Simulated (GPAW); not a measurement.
# Screening of a field by 1T-HfTe2 monolayer, part 2 of 2

Wanted: the out-of-plane polarisability of 1T-HfTe2 monolayer.

GPAW 26.7.0; GPAW, PAW setups; layer in a repeated cell with vacuum, relaxation of atoms and in-plane cell (the session's first sound run).

So far. Step 5 (In a field): The dipole is now -0.0457 e Å, against -0.0013 in the run without a field. Step 8 (Field on): The dipole is now 0.0457 e Å, against -0.0013 in the run without a field.

### Step 9. In a field (continued)

Level of this step: GPAW, PAW setups; slab in vacuum (GPAW).

The electrostatic potential energy of an electron (without an applied field's), less the Fermi level, planar mean by z:

z (Å), electrostatic potential energy of an electron (without an applied field's), less the Fermi level, planar mean (eV) and a bar from the least value:
```
      0.0        4.8 #############################
      0.5        5.4 ##############################
      1.0        5.4 ##############################
      1.5        5.4 ##############################
      2.0        5.4 ##############################
      2.5        5.4 ##############################
      3.0        5.4 ##############################
      3.5        5.4 ##############################
      4.0        5.4 ##############################
      4.5        5.4 ##############################
      5.0        5.4 ##############################
      5.5        5.4 ##############################
      6.0        5.4 ##############################
      6.5        5.3 ##############################
      7.0        5.2 ##############################
      7.5        4.6 #############################
      8.0        2.2 ##########################
      8.5       -5.6 ##############
      9.0      -15.0 #
      9.5       -7.7 ############
     10.0       -4.6 ################
     10.5      -11.9 ######
     11.0      -12.6 #####
     11.5       -5.1 ###############
     12.0       -7.5 ############
     12.5      -15.8 
     13.0       -7.4 ############
     13.5        0.9 ########################
     14.0        3.4 ###########################
     14.5        4.0 ############################
     15.0        4.1 ############################
     15.5        4.2 ############################
     16.0        4.2 ############################
     16.5        4.2 ############################
     17.0        4.2 ############################
     17.5        4.2 ############################
     18.0        4.2 ############################
     18.5        4.2 ############################
     19.0        4.2 ############################
     19.5        4.2 ############################
     20.0        4.2 ############################
     20.5        4.2 ############################
     21.0        4.2 ############################
```

The dipole is now 0.0915 e Å, against -0.0013 in the run without a field.

### Step 10. In a field

The input, run.py:

```python
import json
import numpy as np
from ase import Atoms
from gpaw import GPAW, PW
from gpaw.external import ConstantElectricField

slab = Atoms(
    ['Te', 'Hf', 'Te'],
    positions=[
        [1.98823, 1.14790, 9.00000],
        [-0.00000, 0.00000, 10.76837],
        [-0.00000, 2.29581, 12.53675]],
    cell=[[3.97645, 0.0, 0.0], [-1.98823, 3.44371, 0.0], [0.0, 0.0, 21.5368]],
    pbc=[True, True, False])

slab.calc = GPAW(mode=PW(400), xc='PBE', kpts={'size': (9, 9, 1), 'gamma': True},
                 occupations={'name': 'fermi-dirac', 'width': 0.05}, nbands='160%',
                 convergence={'density': 1e-05}, maxiter=200,
                 poissonsolver={'dipolelayer': 'xy'},
                 external=ConstantElectricField(0.3, [0, 0, 1]),
                 symmetry={'tolerance': 1e-3}, txt='slab.txt')
result = {}
energy = slab.get_potential_energy()
fermi = slab.calc.get_fermi_level()
v = slab.calc.get_electrostatic_potential().mean((0, 1)) - fermi
n = slab.calc.get_pseudo_density().mean((0, 1))
L = slab.cell[2, 2]
z = np.arange(len(v)) * L / len(v)
low, high = slab.positions[:, 2].min(), slab.positions[:, 2].max()
below, above = np.interp([low - 6.8, high + 6.8], z, v)
slopes = [np.interp(x, z, np.gradient(v, z)) for x in (low - 6.8, high + 6.8)]
eps = np.array([[slab.calc.get_eigenvalues(k, s) for k in range(len(slab.calc.get_ibz_k_points()))]
                for s in range(slab.calc.get_number_of_spins())]) - fermi
top, bottom = eps[eps < 0].max(), eps[eps > 0].min()
dipole = slab.get_dipole_moment()[2]
print(f'energy {energy:.4f} eV, Fermi level {fermi:.4f} eV, dipole {dipole:.5f} e A')
print(f'potential 6.8 A off the faces, from the Fermi level: lower {below:.4f} eV, upper {above:.4f} eV')
print(f'slope of the potential there: lower {slopes[0]:.5f}, upper {slopes[1]:.5f} eV/A')
print(f'nearest levels on the mesh: {top:.4f} and {bottom:.4f} eV')
print('magnetic moment', round(slab.get_magnetic_moment(), 3))
result.update(energy=energy, fermi=fermi, dipole=dipole, below=below, above=above, slopes=slopes, edges=[top, bottom],
              z=z.tolist(), v=v.tolist(), n=n.tolist(), positions=slab.positions.tolist(),
              forces=slab.get_forces(apply_constraint=False).tolist(), moments=slab.get_magnetic_moments().tolist())
json.dump(result, open('result.json', 'w'))
```

Started as:

```bash
OMP_NUM_THREADS=1 OPENBLAS_NUM_THREADS=1 python run.py
```

The log of the run:

```text
energy -16.3995 eV, Fermi level -1.3089 eV, dipole 0.13724 e A
potential 6.8 A off the faces, from the Fermi level: lower 5.6874 eV, upper 3.8738 eV
slope of the potential there: lower 0.00008, upper -0.00009 eV/A
nearest levels on the mesh: -0.2085 and 0.0382 eV
magnetic moment 0.0
```

The job ended after 78 s (1 thread of Arm Neoverse V2, shared host; peak memory 0.31 GiB).

The dipole is now 0.137 e Å, against -0.0013 in the run without a field.

### Step 11. The series

The members are put on one axis.

This step: induced dipole against applied field (GPAW 26.7.0).

Dipole along the normal against field:

| field (V/Å) | dipole along the normal (e·Å) |
| --- | --- |
| -0.200 | -0.0915 |
| -0.100 | -0.0457 |
| -0.050 | -0.0229 |
| 0.000 | -0.00135 |
| 0.050 | 0.0229 |
| 0.100 | 0.0457 |
| 0.200 | 0.0915 |
| 0.300 | 0.137 |

### Step 12. Summary of results

| Property | Result |
| --- | --- |
| work function, upper and lower face | 4.778 and 4.769 eV |
| dipole along the normal | -0.0013 e Å, near the numerical noise |
| induced dipole per field | 0.457 e Å per V/Å |
| out-of-plane polarisability per area, α/(ε0 A) | 6.04 Å |

What this shows: The field induces 0.457 e Å per V/Å, a polarisable thickness α/(ε0 A) of 6.04 Å beside 3.54 Å between the outermost nuclei. A perfect conductor would give the distance between its two image planes; a dielectric of thickness t gives t(1 - 1/ε). The induced dipole is linear in the field over this range. The small printed dipole stands for a step of 18 meV from the lower to the upper face, and the probes find 8.5 meV; values this small are near the numerical noise of both. The layer's cell and atoms come from the relaxation; spin-orbit coupling and temperature are left out.

[Logs are printed without paths, hosts, clocks, repeated set-up lines and the standing remarks that a program may print on its own settings, such as how far it seeks lower states.]

[Hosts, paths, dates, database ids (printed as entryN), source tags and the programs' standing remarks are cut or masked in the printed files.]
